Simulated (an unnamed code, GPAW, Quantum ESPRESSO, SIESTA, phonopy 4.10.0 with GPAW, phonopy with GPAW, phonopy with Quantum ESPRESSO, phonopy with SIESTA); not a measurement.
# AgBiS3 (Pm-3m): frozen phonons in the unit cell, part 2 of 2

Wanted: relaxed cell and Γ modes of AgBiS3 (Pm-3m), from more than one program.

Quantum ESPRESSO 7.5; DFT LDA, scalar-relativistic, plane waves, JTH PAW pseudopotentials (first level; the others are named where they enter).

So far, highest optical zone-centre mode (no LO-TO term) (cm⁻¹): step 5 (from forces to phonons, Quantum ESPRESSO LDA (own cell)) 308; step 8 (from forces to phonons, SIESTA LDA SZP (own cell)) 296.

The structure was built from a prototype and need not be the compound's stable phase.

**10. Forces on displaced atoms, GPAW LDA dzp**

Atomic orbitals (dzp) on a grid make a smaller and less complete basis than plane waves.

This step: DFT LDA, scalar-relativistic, numerical atomic orbitals (dzp), GPAW PAW setups (GPAW 26.7.0).

Contents of forces.py:

```python
import os
import numpy as np
from ase.io import read, write
from gpaw import GPAW, FermiDirac
from glob import glob
from ase.parallel import parprint, world

def calculator(label):
    return GPAW(mode='lcao', basis='dzp', h=0.14, xc='LDA', kpts={'size': (8, 8, 8), 'gamma': True},
                occupations=FermiDirac(0.1), convergence={'density': 1e-7}, maxiter=200, txt=label + '.txt')

forces = []
for name in sorted(glob('POSCAR-*')):
    atoms = read(name, format='vasp')
    atoms.calc = calculator(name.replace('POSCAR', 'disp'))
    forces.append(atoms.get_forces())
    parprint(name, 'energy', round(atoms.get_potential_energy(), 6), 'eV  largest force', round(float(abs(forces[-1]).max()), 5), 'eV/A', flush=True)
if world.rank == 0:
    np.save('forces.npy', np.array(forces))
```

Contents of POSCAR:

```
Ag Bi S 
 1.0000000000000000
     5.0699357000000012    0.0000000000000000    0.0000000000000000
     0.0000000000000000    5.0699357000000012    0.0000000000000000
     0.0000000000000000    0.0000000000000000    5.0699357000000012
 Ag  Bi  S  
   1   1   3
Direct
  0.0000000000000000  0.0000000000000000  0.0000000000000000
  0.5000000000000000  0.5000000000000000  0.5000000000000000
  0.5000000000000000  0.5000000000000000  0.0000000000000000
  0.5000000000000000  0.0000000000000000  0.5000000000000000
  0.0000000000000000  0.5000000000000000  0.5000000000000000
```

Contents of displace.py:

```python
import phonopy
from phonopy.interface.calculator import read_crystal_structure, write_supercells_with_displacements

cell, info = read_crystal_structure('POSCAR', interface_mode='vasp')
ph = phonopy.Phonopy(cell, supercell_matrix=[1, 1, 1], primitive_matrix='P')
ph.generate_displacements(distance=0.01)
write_supercells_with_displacements('vasp', ph.supercell, ph.supercells_with_displacements)
ph.save('phonopy_disp.yaml')
print(len(ph.supercells_with_displacements), 'displaced supercells of', len(ph.supercell), 'atoms')
```

Started as:

```bash
> python displace.py
> mpirun -n 4 gpaw python forces.py
```

Worked out from the results:

```yaml
net_force_left_over_by_displaced_cell: 0.00206, 0.00146, 9.90e-4 eV/Å
```

The largest force components lie between 0.015 and 0.095 eV/Å. The forces don't sum to zero: up to 0.0021 eV/Å is left over, a ripple of the grid that the frequencies inherit.

**11. Force constants by phonopy, GPAW LDA dzp**

Contents of phonons.py:

```python
import numpy as np
import phonopy

ph = phonopy.load('phonopy_disp.yaml', produce_fc=False, is_nac=False)
f = np.load('forces.npy')
ph.forces = f - f.mean(axis=1, keepdims=True)
ph.produce_force_constants()
ph.symmetrize_force_constants()
ph.run_qpoints([[0, 0, 0]])
print('THz', np.round(ph.qpoints.frequencies[0], 3))
ph.set_irreps([0, 0, 0], degeneracy_tolerance=0.05)
ph.show_irreps()
```

Started as:

```bash
> python phonons.py
```

Worked out from the results:

```yaml
highest_optical_zone_centre_mode_no_lo_to_term: 324 cm⁻¹
lowest_optical_zone_centre_mode: -147.7 cm⁻¹
```

No LO-TO term; unit eigenvectors of the mass-weighted matrix. Modes at Γ, with each element's share of the kinetic energy (negative means imaginary):

| mode | frequency (cm⁻¹) | symmetry | Ag % | Bi % | S % |
| --- | --- | --- | --- | --- | --- |
| 1 | -147.7 | T1u | 10 | 7 | 82 |
| 2 | -147.7 | T1u | 10 | 7 | 82 |
| 3 | -147.7 | T1u | 10 | 7 | 82 |
| 4 | -144.4 | T2u | 0 | 0 | 100 |
| 5 | -144.4 | T2u | 0 | 0 | 100 |
| 6 | -144.4 | T2u | 0 | 0 | 100 |
| 7 | -51.2 | T1u | 63 | 32 | 4 |
| 8 | -51.2 | T1u | 63 | 32 | 4 |
| 9 | -51.2 | T1u | 63 | 32 | 4 |
| 10 | 0.0 | T1u | 26 | 51 | 23 |
| 11 | 0.0 | T1u | 26 | 51 | 23 |
| 12 | 0.0 | T1u | 26 | 51 | 23 |
| 13 | 324.0 | T1u | 0 | 10 | 90 |
| 14 | 324.0 | T1u | 0 | 10 | 90 |
| 15 | 324.0 | T1u | 0 | 10 | 90 |

The highest optical mode goes from 308 cm⁻¹ in the first level to 324 cm⁻¹ in the same cell.

**12. The two compared: Quantum ESPRESSO LDA JTH PAW 40 (own cell) and GPAW LDA dzp**

Worked out from the results:

```yaml
root_mean_square_difference: 14.32 cm⁻¹
largest_difference: 18.35 cm⁻¹
```

Optical modes, paired by symmetry label. Frequencies side by side, by row:

| q (reciprocal lattice) | mode | Quantum ESPRESSO LDA JTH PAW 40 (own cell) (cm⁻¹) | GPAW LDA dzp (cm⁻¹) |
| --- | --- | --- | --- |
| 0 0 0 | 1 | -133.2 | -147.7 |
| 0 0 0 | 2 | -133.2 | -147.7 |
| 0 0 0 | 3 | -133.2 | -147.7 |
| 0 0 0 | 4 | -126.1 | -144.4 |
| 0 0 0 | 5 | -126.1 | -144.4 |
| 0 0 0 | 6 | -126.1 | -144.4 |
| 0 0 0 | 7 | -47.81 | -51.19 |
| 0 0 0 | 8 | -47.81 | -51.19 |
| 0 0 0 | 9 | -47.81 | -51.19 |
| 0 0 0 | 13 | 307.8 | 324 |
| 0 0 0 | 14 | 307.8 | 324 |
| 0 0 0 | 15 | 307.8 | 324 |

The largest difference on the solved modes is 18.4 cm⁻¹, 6.0 % of the first level's highest frequency, on a mode that goes from 126i to 144i cm⁻¹.

**13. The ladder**

Results are set side by side.

Optical modes at the zone centre, no LO-TO term. Levels:

| level | volume (Å³/atom) | highest (cm⁻¹) | median (cm⁻¹) | lowest optical (cm⁻¹) | imaginary modes |
| --- | --- | --- | --- | --- | --- |
| Quantum ESPRESSO LDA JTH PAW 40 (own cell) | 26.06 | 307.8 | -86.9 | -133.2 | 9 |
| SIESTA LDA SZP (own cell) | 28.45 | 296 | -98.3 | -148.2 | 9 |
| GPAW LDA dzp | 26.06 | 324 | -97.8 | -147.7 | 9 |

The highest mode spans 296.0 to 324.0 cm⁻¹ over the rows.

**14. Results**

```
space group after relaxation                                                : Pm-3m
highest and lowest optical mode, Quantum ESPRESSO LDA JTH PAW 40 (own cell) : 308 and -133 cm⁻¹
highest and lowest optical mode, SIESTA LDA SZP (own cell)                  : 296 and -148 cm⁻¹
highest and lowest optical mode, GPAW LDA dzp                               : 324 and -148 cm⁻¹
highest optical zone-centre mode (no LO-TO term) (first level)              : 307.8 cm⁻¹
```

With Quantum ESPRESSO LDA the optical modes of AgBiS3 at the zone centre run from 133i to 308 cm⁻¹, so the structure is a saddle point at this level. In the first level's cell, GPAW LDA dzp misses Quantum ESPRESSO LDA JTH PAW 40 by 4.7 % of its highest frequency (root mean square). Each in its own relaxed cell, SIESTA LDA SZP misses Quantum ESPRESSO LDA JTH PAW 40 by 4.2 % of its highest frequency (root mean square). SIESTA LDA SZP (own cell) and GPAW LDA dzp stand 4.6 % apart by the same measure. The cell of SIESTA LDA SZP differs by 9.1 % in volume, so its closeness in frequency holds a cancellation. Imaginary modes count as negative numbers here; near zero a small change of the force constants moves a frequency far, so these shares overstate differences in soft modes and another measure could rank the levels otherwise. The forces of GPAW LDA dzp don't sum to zero, a ripple of the grid, which takes part in the differences above. Every level has imaginary modes at the zone centre, so this structure is a saddle point. These are harmonic frequencies at zero temperature: anharmonic shifts and linewidths and thermal expansion are left out. Spin-orbit coupling is left out, which can matter for the heavy elements here. In a metal the frequencies hang on the k mesh and the smearing, most of all near Kohn anomalies. The unnamed code's run uses PAW files made for PBE under another functional. The structure is a hypothetical one, built on a prototype. The electrons are smeared by 0.1 eV in the forces, which acts like an electron temperature; in a metal or semimetal, modes can move by several per cent with it and with the k mesh.

[Host names and launcher messages were left out of these logs when they were recorded.]

[Logs are printed without paths, hosts, clocks, repeated set-up lines and the standing remarks that a program may print on its own settings, such as how far it seeks lower states.]

[Hosts, paths, dates, database ids (printed as entryN), source tags and the programs' standing remarks are cut or masked in the printed files.]
